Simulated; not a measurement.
# GeF2 (model cell, started as fluorite): phonon inputs changed

Which inputs matter for the phonons of GeF2 (model cell, started as fluorite), and which break the run?

Method: DFT PBEsol, scalar-relativistic, plane waves, PAW.

The structure was built from a prototype and need not be the compound's stable phase.

## (1) Starting point

It takes space group Fm-3m (No. 225, cubic). Conventional cell: a = 5.453 Å, b = 5.453 Å, c = 5.453 Å, α = 90.00°, β = 90.00°, γ = 90.00°. Nearest to Ge lie 8 F at 2.36 Å. F has 4 Ge at 2.36 Å nearest. Farther neighbours and most contacts between anions are not listed.

Coordinates:

```cif
data_structure
_symmetry_space_group_name_H-M 'Fm-3m'
_symmetry_Int_Tables_number 225
_cell_length_a 5.4534
_cell_length_b 5.4534
_cell_length_c 5.4534
_cell_angle_alpha 90.000
_cell_angle_beta 90.000
_cell_angle_gamma 90.000
_cell_volume 162.18
loop_
_atom_site_label
_atom_site_type_symbol
_atom_site_symmetry_multiplicity
_atom_site_Wyckoff_symbol
_atom_site_fract_x
_atom_site_fract_y
_atom_site_fract_z
_atom_site_occupancy
Ge1 Ge 4 a 0.00000 0.00000 0.00000 1
F1 F 8 c 0.25000 0.75000 0.75000 1
```

## (2) Zone-centre response

The cell comes from relaxations at this level that are not shown. The zone centre comes first: it holds the modes that light can see, as far as symmetry allows. The response to a homogeneous field gives the Born charges and the dielectric tensor, and its change with displacement the Raman tensors.

Input file input.yaml:

```yaml
crystal:
  lattice:
    - [0.0, 2.7266772251, 2.7266772251]
    - [2.7266772251, 0.0, 2.7266772251]
    - [2.7266772251, 2.7266772251, 0.0]
  atoms:
    - { symbol: Ge, position: [0.0, 0.0, 0.0] }
    - { symbol: F, position: [0.25, 0.25, 0.25] }
    - { symbol: F, position: [0.75, 0.75, 0.75] }
kpoints:
  mp_grid: { grid: [8, 8, 8] }
hamiltonian:
  xc: pbesol
scf:
  occupations: { method: fixed }
output:
  eigenvalues: true
phonons:
  method: dfpt
  dielectric: true
  rigid_motions: translations
  raman: true
```

Run with:

```console
> dft run input.yaml --threads 4 --pin off --max-ram 7168MiB --backend cpu --events-out ev --progress --plain --runs-dir out
```

Numbers of over 12 decimals in the logs are rounded to 6 here.

Output:

```text
Engine: dft, aarch64-unknown-linux-gnu
Pseudopotentials: kind: paw
Pseudopotential: Ge, paw, valence charge 14, recommended cutoff 420 eV (normal), Ge.paw
Pseudopotential: F, paw, valence charge 7, recommended cutoff 420 eV (normal), F.paw
Functional definition: PBEsol
  exchange = pbesol_x
  correlation = pbesol_c
Crystal: 3 atoms, lattice volume = 40.544 Å³
Basis set: ecut = 420 eV, 821 PW (Γ), exchange–correlation on 54×54×54 points (8 copies of the dense FFT grid, shifted against one another)
Bands: 18, of which v1, the nominal top of the filled ones, is band 14 counted from 1 (13 counted from 0)
Symmetry: 48 space group operations
k-points: 95 of 512 (irreducible under 4 space group operations, time reversal used)
Non-local potential: Ge, projectors of the file, l = 0: 2, l = 1: 2, l = 2: 3, l = 3: 1
Non-local potential: F, projectors of the file, l = 0: 2, l = 1: 2, l = 2: 1
PAW form: soft (Blöchl's): semilocal exchange-correlation on the pseudo side does not see the compensation charge
PAW frozen core: Ge, regenerated for the run's functional, and the local potential with it (the file was generated under x = pbe(κ = 0.804, μ = 0.219515), c = pbe(β = 0.066725))
PAW frozen core: F, regenerated for the run's functional, and the local potential with it (the file was generated under x = pbe(κ = 0.804, μ = 0.219515), c = pbe(β = 0.066725))
PAW one-centre angular grid: Ge, 590 points (default); XC on 64 Gauss nodes
PAW one-centre angular grid: F, 110 points (default); XC on 64 Gauss nodes
Initial density: superposition of atomic densities (neutral atoms: chi_scale 0, normalization atom), corrected by the library's trained network
Initial wavefunctions: pseudopotential atomic-orbital guess
Functional: x = pbesol(κ = 0.804, μ = 0.123457), c = pbesol(β = 0.046)
SCF iter   1: F=—  HF=-5854.497138 eV  |F-HF|=—  |Δ(HF+E_count)|=         —  Δρ=1.39e-2  dr2=4.95e-2  ethr=1.77e-3  ⟨swp⟩=3.9  Hψ=6932  notcnv=0  defer=136
preconditioner: auto → none  [insulator: Δε(μ)=3.585 eV  Ē_g=20.188 eV  n_scr=14 (ndim 8)  ℏωp=30.9 eV  f_vac=0.119  ε∞_Penn≈3.3]
SCF iter   2: F=—  HF=-5854.489153 eV  |F-HF|=—  |Δ(HF+E_count)|=   7.99e-3  Δρ=8.47e-3  dr2=1.93e-2  ethr=1.77e-4  ⟨swp⟩=2.0  Hψ=3552  notcnv=0  defer=153
SCF iter   3: F=—  HF=-5854.483691 eV  |F-HF|=—  |Δ(HF+E_count)|=   5.46e-3  Δρ=6.56e-4  dr2=1.24e-4  ethr=6.88e-5  ⟨swp⟩=2.0  Hψ=2521  notcnv=0  defer=169
SCF iter   4: F=—  HF=-5854.483764 eV  |F-HF|=—  |Δ(HF+E_count)|=   7.33e-5  Δρ=2.02e-4  dr2=8.42e-6  ethr=4.42e-7  ⟨swp⟩=2.0  Hψ=2449  notcnv=0  defer=161
SCF iter   5: F=—  HF=-5854.483775 eV  |F-HF|=—  |Δ(HF+E_count)|=   1.10e-5  Δρ=3.08e-5  dr2=1.70e-7  ethr=3.01e-8  ⟨swp⟩=2.1  Hψ=2411  notcnv=0  defer=15
SCF iter   6: F=—  HF=-5854.483777 eV  |F-HF|=—  |Δ(HF+E_count)|=   1.95e-6  Δρ=6.85e-6  dr2=1.13e-8  ethr=6.07e-10  ⟨swp⟩=2.0  Hψ=3037  notcnv=0
SCF iter   7: F=—  HF=-5854.483777 eV  |F-HF|=—  |Δ(HF+E_count)|=   8.46e-9  Δρ=1.17e-6  dr2=2.35e-10  ethr=4.03e-11  ⟨swp⟩=2.0  Hψ=3028  notcnv=0
SCF iter   8: F=-5854.483777 eV  HF=-5854.483777 eV  |F-HF|=9.09e-13  |Δ(HF+E_count)|=  3.27e-11  Δρ=8.96e-8  dr2=1.60e-12  ethr=1.00e-12  ⟨swp⟩=7.4  Hψ=9040  notcnv=0
SCF 1 converged in 8 iterations: F = -5854.483777 eV  dr2 = 1.60e-12
  greatest PAW one-centre occupation: 0.999 electrons in one spin orbital (limit 2), on the Ge atom at site 0 (counted from 0), in its partial waves of l = 2
DFPT response loops at Γ: preconditioner auto → none (the input reference at scf.mixing.eps_inf says where Resta's filter doesn't serve); β = 0.50; Broyden in place of MSR1
── the response to a field inside a basis, on 8×8×8 k-points: an SCF that follows is theirs, and a resumed run solves both again ──
Bands: 15, of which v1, the nominal top of the filled ones, is band 14 counted from 1 (13 counted from 0)
k-points: 60 of 512 (irreducible under 12 space group operations)
Initial density: handed on by an earlier stage of this run
Initial wavefunctions: pseudopotential atomic-orbital guess (no wavefunctions were taken with the density)
Eigensolver: Dense (60 Hₖ)
SCF iter   1: F=—  HF=-5854.483544 eV  |F-HF|=—  |Δ(HF+E_count)|=         —  Δρ=7.01e-4  dr2=3.30e-5  ethr=1.00e-1
preconditioner: auto → none  [insulator: Δε(μ)=3.795 eV  Ē_g=17.891 eV  n_scr=14 (ndim 8)  ℏωp=30.9 eV  f_vac=0.115  ε∞_Penn≈4.0]
SCF iter   2: F=—  HF=-5854.483545 eV  |F-HF|=—  |Δ(HF+E_count)|=   9.01e-7  Δρ=2.97e-4  dr2=1.69e-5  ethr=1.18e-7
SCF iter   3: F=—  HF=-5854.483547 eV  |F-HF|=—  |Δ(HF+E_count)|=   1.28e-6  Δρ=1.92e-4  dr2=4.25e-6  ethr=6.02e-8
SCF iter   4: F=—  HF=-5854.483546 eV  |F-HF|=—  |Δ(HF+E_count)|=   1.56e-7  Δρ=1.87e-5  dr2=4.86e-8  ethr=1.52e-8
SCF iter   5: F=—  HF=-5854.483547 eV  |F-HF|=—  |Δ(HF+E_count)|=   2.92e-8  Δρ=4.98e-6  dr2=3.74e-9  ethr=1.74e-10
SCF iter   6: F=-5854.483547 eV  HF=-5854.483547 eV  |F-HF|=3.64e-11  |Δ(HF+E_count)|=   1.26e-9  Δρ=4.03e-7  dr2=4.35e-11  ethr=1.34e-11
SCF 1 converged in 6 iterations: F = -5854.483547 eV  dr2 = 4.35e-11
DFPT response loops at Γ: mixed as the last ones told, above
DFPT response loops at Γ: mixed as the last ones told, above
DFPT response loops at Γ: mixed as the last ones told, above
SCF converged after 8 iterations
Free energy (F): -5854.483777 eV
Harris-Foulkes:  -5854.483777 eV  (|F-HF|=9.09e-13)
Internal energy: -5854.483777 eV  (E = F + TS)
E sigma→0 (E₀):  -5854.483777 eV
Fermi energy:    4.910903 eV
--- Per-component energies (eV) ---
  E_band       = -231.035453
  E_kinetic    = 518.846991
  E_local      = -3404.047319  (includes V_loc(G=0)·N_el)
  E_nonlocal   = 559.353325
  E_hartree    = 1393.707961
  E_xc         = -231.304145
  E_vxc        = -265.966512  (∫ρ·V_xc dr)
  E_paw        = -2356.379704  (= ΣΔE_a)
  E_vpaw       = -426.641552  (= ΣTr[D̂ρ^β])
  E_aug_tail   = 0.003664  (compensation charges beyond the density's cutoff)
  E_ewald      = -2335.667371
  E_core_change = 1.002821  (= ΣΔE_core)
  E_smearing   = -0.000000  (= −TS)
  E_closure    = -0.000000  (closes the sum)
  Σ components = -5854.483777   (vs F -5854.483777, Δ=0.00e0)
--- Band table (eV; the first three rows and the last of 95) ---
  k-point 0: bands = [... 10 lower, 1.1081, 2.1895, 2.1895, 2.1895, 10.3325, 10.3325, 10.3325, 16.0928]
  k-point 1: bands = [... 10 lower, 1.1041, 2.1215, 2.1215, 2.8652, 10.0713, 10.4917, 10.4917, 16.7800]
  k-point 2: bands = [... 10 lower, 1.1060, 1.9483, 1.9483, 3.8885, 9.7442, 10.8869, 10.8869, 17.8994]
  k-point 94: bands = [... 10 lower, 1.1266, 2.7500, 2.7744, 4.8833, 10.3942, 10.3942, 12.0363, 14.3374]
--- Phonons (Γ-DFPT): 2 representative perturbations + reference, on 95 of 512 k-points (Σ response iterations 7) ---
  k mesh reduced under 4 symmetry operations, with k and −k counted as one. Each operation leaves every solved perturbation unchanged. A smaller set is not considered because the run solves the response to a homogeneous field
  ASR residual: 1.884e-5 → 0.000e0 eV/Å²; symmetrization residual: 7.214e-7 eV/Å²
  ASR residual per site (eV/Å²): 1.88e-5 8.80e-6 8.80e-6
  Γ frequencies (cm⁻¹): -112.55 -112.55 -112.55 0.00 0.00 0.00 260.59 260.59 260.59
  ε∞ (high-frequency dielectric tensor):
        3.895400    -0.000000    -0.000000
        0.000000     3.895400     0.000000
        0.000000    -0.000000     3.895400
  softest optical mode at Γ: -112.55 cm⁻¹; the repairs (sum rule, projections) moved no ω² at Γ by more than (0.47 cm⁻¹)²
  Born effective charges Z* (e; rows j = field, columns β = displacement):
    site 0:
         3.51230    0.00000    0.00000
        -0.00000    3.51230    0.00000
         0.00000    0.00000    3.51230
    site 1:
        -1.75615   -0.00000   -0.00000
         0.00000   -1.75615   -0.00000
         0.00000   -0.00000   -1.75615
    site 2:
        -1.75615   -0.00000   -0.00000
         0.00000   -1.75615   -0.00000
         0.00000   -0.00000   -1.75615
  Z* charge neutrality: 2.088e-5 e pre-enforcement
  k-mesh period / interband length: 30.8 Å / 1.19 Å = 25.87 at k = (0.0000, -0.5000, -0.5000), direct gap 4.046 eV — 14 or more, which is no proof of convergence
  Raman tensors (in the event stream and the table raman_tensors.tsv): an entry may err by 2.1e-2 Å², one of the second-order susceptibility by 1.8e-19 pm/V (basis, points and sum rule); their sum over the sites missed zero by 6.661e-16 Å² ahead of its enforcement
  optical modes at Γ without the LO–TO term, one row a degenerate level:
      ω (cm⁻¹)  modes    IR ((D/Å)²/amu)  static Raman (Å⁴/amu)  depolarisation
       -112.55      3            34.2265                 0.0000               —
        260.59      3             0.0000                18.5506           0.750
  optical modes at Γ + LO–TO along q̂ = [1.0000, 0.0000, 0.0000]:
      ω (cm⁻¹)  modes    IR ((D/Å)²/amu)  static Raman (Å⁴/amu)  depolarisation
       -112.55      2            22.8177                 0.0000               —
        260.59      3             0.0000                18.5506           0.750
        376.03      1            11.4088                 0.0000               —
  optical modes at Γ + LO–TO along q̂ = [0.0000, 1.0000, 0.0000]:
      ω (cm⁻¹)  modes    IR ((D/Å)²/amu)  static Raman (Å⁴/amu)  depolarisation
       -112.55      2            22.8177                 0.0000               —
        260.59      3             0.0000                18.5506           0.750
        376.03      1            11.4088                 0.0000               —
  optical modes at Γ + LO–TO along q̂ = [0.0000, 0.0000, 1.0000]:
      ω (cm⁻¹)  modes    IR ((D/Å)²/amu)  static Raman (Å⁴/amu)  depolarisation
       -112.55      2            22.8177                 0.0000               —
        260.59      3             0.0000                18.5506           0.750
        376.03      1            11.4088                 0.0000               —
```

Elapsed: 96 s, on 4 threads of Arm Neoverse V1, shared host; peak memory 0.99 GiB; 6.2 min of CPU time.

This step gave:

```yaml
gap_on_the_k_mesh: 3.707 eV
volume_per_atom: 13.51 Å³
sum_rule_residual_before_enforcement: 1.88e-5 eV/Å²
miss_of_the_charge_sum_rule: 2.09e-5 e
point_group: m-3m
highest_optical_mode_at_the_zone_centre_no_lo_to_term: 260.6 cm⁻¹
lowest_optical_zone_centre_mode: -112.5 cm⁻¹
mean_high_frequency_dielectric_constant: 3.895
largest_born_charge_third_of_the_trace: 3.512 e
top_of_the_zone_centre_spectrum_with_the_field: 376.0 cm⁻¹
```

Without the LO-TO term. Patterns of degenerate modes are one choice out of their space. Modes at Γ, with each element's share of the kinetic energy (negative means imaginary):

| mode | frequency (cm⁻¹) | symmetry | Ge % | F % |
| --- | --- | --- | --- | --- |
| 1 | -112.5 | T1u | 34 | 66 |
| 2 | -112.5 | T1u | 34 | 66 |
| 3 | -112.5 | T1u | 34 | 66 |
| 4 | 0.0 | acoustic | 66 | 34 |
| 5 | 0.0 | acoustic | 66 | 34 |
| 6 | 0.0 | acoustic | 66 | 34 |
| 7 | 260.6 | T2g | 0 | 100 |
| 8 | 260.6 | T2g | 0 | 100 |
| 9 | 260.6 | T2g | 0 | 100 |

Displacements in mode 2 (-112.5 cm⁻¹), the largest set to 1:
```
Ge1  0.00 -0.06  0.52
F2   0.00  0.12 -1.00
F3   0.00  0.12 -1.00
```

Displacements in mode 9 (260.6 cm⁻¹), the largest set to 1:
```
Ge1  0.00  0.00  0.00
F2   0.45 -1.00  0.01
F3  -0.45  1.00 -0.01
```

Before it was imposed, the acoustic sum rule was missed by 1.9e-5 eV/Å² and the charge sum rule by 2.1e-5 e. Small misses are needed for a sound result but don't prove that mesh and cutoff are converged. The lowest optical mode is imaginary, 112.5i cm⁻¹, so the energy falls along it.

## (3) Phonons on a q mesh

Stability and thermal properties need the whole zone. Linear response on a 4×4×4 q mesh gives force constants as far as a supercell of that size would, and the tensors from the zone-centre run are typed in so that the long-range dipole term is interpolated apart.

input.yaml, the sections that differ from step 2:

```yaml
phonons:
  method: dfpt
  qmesh: [4, 4, 4]
  temperatures: { t_max: 1000, t_step: 50 }
  qpath:
    path:
      - [[0.0, 0.0, 0.0], [0.5, 0.0, 0.5], [0.625, 0.25, 0.625]]
      - [[0.375, 0.375, 0.75], [0.0, 0.0, 0.0], [0.5, 0.5, 0.5], [0.5, 0.25, 0.75], [0.5, 0.0, 0.5]]
    npoints: 10
  non_analytic_term:
    high_frequency_dielectric_tensor: [[3.8954, 0.0, 0.0], [0.0, 3.8954, 0.0], [0.0, 0.0, 3.8954]]
    born_effective_charges:
      - { species: Ge, tensor: [[3.5123, 0.0, 0.0], [0.0, 3.5123, 0.0], [0.0, 0.0, 3.5123]] }
      - { species: F, tensor: [[-1.7561, 0.0, 0.0], [0.0, -1.7561, 0.0], [0.0, 0.0, -1.7561]] }
      - { species: F, tensor: [[-1.7561, 0.0, 0.0], [0.0, -1.7561, 0.0], [0.0, 0.0, -1.7561]] }
    source: "zone-centre run at this cell"
# crystal, kpoints, hamiltonian, scf, output: as in step 2
```

Output:

```text
Warning: phonons: the dynamical matrix that this run interpolates holds no multipole term above the dipole-dipole one, and a site of this crystal is no centre of inversion, so its interpolated transverse optical and acoustic branches and sound speeds can stay off near Gamma, and the density of states and the thermodynamics with them. What a run solves at a wave vector of phonons.qpoints, Gamma apart, where the deck admits one, is free of this, and under fd what a larger phonons.supercell samples
[...]
Crystal: 3 atoms, lattice volume = 40.544 Å³
Basis set: ecut = 420 eV, 821 PW (Γ), exchange–correlation on 54×54×54 points (8 copies of the dense FFT grid, shifted against one another)
Bands: 18, of which v1, the nominal top of the filled ones, is band 14 counted from 1 (13 counted from 0)
Symmetry: 48 space group operations
k-points: 29 of 512
[...]
SCF iter   1: F=—  HF=-5854.497155 eV  |F-HF|=—  |Δ(HF+E_count)|=         —  Δρ=1.39e-2  dr2=4.97e-2  ethr=1.77e-3  ⟨swp⟩=3.9  Hψ=2104  notcnv=0  defer=38
[...]
SCF iter   8: F=-5854.483777 eV  HF=-5854.483777 eV  |F-HF|=1.82e-12  |Δ(HF+E_count)|=  1.82e-12  Δρ=1.00e-7  dr2=1.90e-12  ethr=1.00e-12  ⟨swp⟩=5.7  Hψ=2992  notcnv=0
SCF 1 converged in 8 iterations: F = -5854.483777 eV  dr2 = 1.90e-12
[...]
NSCF: frozen V_eff on 29 k-points
[...]
DFPT response loops at q = (0, 0, 0) (fractional): preconditioner auto → none (the input reference at scf.mixing.eps_inf says where Resta's filter doesn't serve); β = 0.50; Broyden in place of MSR1
[...]
SCF converged after 8 iterations
Free energy (F): -5854.483777 eV
[...]
Internal energy: -5854.483777 eV  (E = F + TS)
E sigma→0 (E₀):  -5854.483777 eV
Fermi energy:    4.910903 eV
[...]
--- Band table (eV; the first three rows and the last of 29) ---
  k-point 0: bands = [... 10 lower, 1.1081, 2.1895, 2.1895, 2.1895, 10.3325, 10.3325, 10.3325, 16.0928]
  k-point 1: bands = [... 10 lower, 1.1041, 2.1215, 2.1215, 2.8652, 10.0713, 10.4917, 10.4917, 16.7800]
  k-point 2: bands = [... 10 lower, 1.1060, 1.9483, 1.9483, 3.8885, 9.7442, 10.8869, 10.8869, 17.8994]
  k-point 28: bands = [... 10 lower, 1.1266, 2.7500, 2.7744, 4.8833, 10.3942, 10.3942, 12.0363, 14.3374]
--- Phonons (Γ-DFPT): 2 representative perturbations + reference (Σ response iterations 7) ---
  ASR residual: 2.097e-5 → 0.000e0 eV/Å²; symmetrization residual: 1.530e-7 eV/Å²
  ASR residual per site (eV/Å²): 2.10e-5 6.13e-6 6.13e-6
  Γ frequencies (cm⁻¹): -112.55 -112.55 -112.55 0.00 0.00 0.00 260.59 260.59 260.59
--- Phonons (arbitrary-q DFPT): 8 irreducible q on the 4×4×4 mesh ---
  q = [0.0000, 0.0000, 0.0000] (star 1, of the zone-centre solve; hermiticity 1.15e-7, symmetrization 1.52e-12): -112.55 -112.55 -112.55 -0.00 0.00 0.00 260.59 260.59 260.59
  q = [0.0000, 0.0000, 0.2500] (star 8, 2 solved perturbations on 288 of 512 k-point pairs; hermiticity 7.99e-7, symmetrization 1.26e-12): -115.38 -115.38 74.21 74.21 115.44 216.18 240.91 240.91 353.15
[...]
q = [0.0000, 0.2500, 0.2500] (star 6, 4 solved perturbations in 528 linear systems a pass and spin channel, the states on 164 of 512 k-point pairs; hermiticity 1.22e-6, symmetrization 4.42e-13): -130.44 -130.44 56.51 56.51 160.22 193.30 229.41 229.41 370.36
[...]
sum rule: each row above includes the acoustic sum rule's correction from the zone centre's row sums; it moved no ω² by more than (0.30 cm⁻¹)²
  mesh force constants: q→R imaginary residual 6.62e-18; ASR residual 2.097e-5 → 0.000e0 eV/Å²; symmetrization residual 3.553e-15 eV/Å²
  interpolated dispersion: 63 rows × 9 modes
  density of states and harmonic sums: on the 20×20×20 q-mesh, interpolated from the force constants of a 4×4×4 supercell (with the dipole–dipole term of supplied tensors)
  largest difference from the sums on the solved wave vectors: F 9.20e-3 eV, S 1.24e-5 and C_V 4.29e-6 eV/K
  zero-point energy: 0.077845 eV/cell   skipped modes (ω ≤ 0): 517, of them read as no rigid motion or as one in doubt: 514 (2.005e0 modes/cell left out, lowest -143.42 cm⁻¹)   left out of the sums: 2.23e-1 of the cell's modes: C_V's classical limit lies that fraction below 3 k_B per atom; for a crystal, a wire or a layer, F and S can be off by more, and a phonons.interpolated_qmesh denser along its periods is the remedy for the sampling
```

It took 1.8 min on 4 threads; peak memory 1.2 GiB.

Numbers from this step:

```yaml
sum_rule_residual_before_enforcement: 2.10e-5 eV/Å²
lowest_frequency_on_the_path: -143.4 cm⁻¹
highest_frequency_on_the_path_or_at_a_solved_wavevector: 376 cm⁻¹
lowest_mode_on_the_q_mesh_acoustic_modes_at_gamma_apart: -131.9 cm⁻¹
```

Frequencies (cm⁻¹) solved at each irreducible wavevector; negative means imaginary. Frequencies by wavevector, by row:

| q in reciprocal lattice units | star | mode 1 | mode 2 | mode 3 | mode 4 | mode 5 | mode 6 | mode 7 | mode 8 | mode 9 |
| --- | --- | --- | --- | --- | --- | --- | --- | --- | --- | --- |
| 0 0 0 | 1 | -112.5 | -112.5 | -112.5 | 0 | 0 | 0 | 260.6 | 260.6 | 260.6 |
| 0 0 0.25 | 8 | -115.4 | -115.4 | 74.2 | 74.2 | 115.4 | 216.2 | 240.9 | 240.9 | 353.1 |
| 0 0 -0.5 | 4 | -124.5 | -124.5 | 47.8 | 116.8 | 116.8 | 216.2 | 216.2 | 237.3 | 312.2 |
| 0 0.25 0.25 | 6 | -130.4 | -130.4 | 56.5 | 56.5 | 160.2 | 193.3 | 229.4 | 229.4 | 370.4 |
| 0 0.25 -0.5 | 24 | -126.8 | -111.7 | 62.6 | 112.4 | 127.1 | 182.6 | 193.6 | 217.7 | 346.3 |
| 0 0.25 -0.25 | 12 | -131.9 | -113.3 | 86.3 | 130.7 | 138.6 | 175.2 | 202.6 | 226.9 | 341.9 |
| 0 -0.5 -0.5 | 3 | -126.9 | -126.9 | 24.6 | 91.5 | 91.5 | 176.2 | 176.2 | 230 | 359.5 |
| 0.25 -0.5 -0.25 | 6 | -118.5 | 66.6 | 69.6 | 72.2 | 72.2 | 185.1 | 185.1 | 193.5 | 348.9 |

Symmetry leaves 8 wavevectors to solve. The lowest mode among them, the acoustic zeros apart, lies at q = (0, 0.25, -0.25) and is imaginary, 131.9i cm⁻¹, so the energy falls along it. Between them the interpolated path dips to 143i cm⁻¹.

## (4) Test: Raman by displacements

The change under test: Raman by displacements. Against the base run the input also has its own field response in place of the typed tensors and a cap on SCF iterations.

input.yaml, the sections that differ from step 3:

```yaml
scf:
  occupations: { method: fixed }
  max_iter: 70
phonons:
  method: fd
  dielectric: true
  rigid_motions: translations
  supercell: [1, 1, 1]
  raman: true
# crystal, kpoints, hamiltonian, output: as in step 3
```

Output:

```text
Error: invalid value for `phonons.raman`: set with method: fd — Raman tensors are formed of the response to a field inside a basis, which finite displacements do not solve; remove raman or use method: dfpt
```

Run time: 0.03 s. Hardware: 4 threads; peak memory 0.031 GiB.

The program refused the input before any cycle.

The program's message: “Error: invalid value for `phonons.raman`: set with method: fd — Raman tensors are formed of the response to a field inside a basis, which finite displacements do not solve; remove raman or use method: …”

The fault put into the input: Raman tensors asked of finite displacements.

[end of part 1 of 2]

[Logs are printed without paths, hosts, clocks, repeated set-up lines and the standing remarks that a program may print on its own settings, such as how far it seeks lower states.]

[Hosts, paths, dates, database ids (printed as entryN), source tags and the programs' standing remarks are cut or masked in the printed files.]
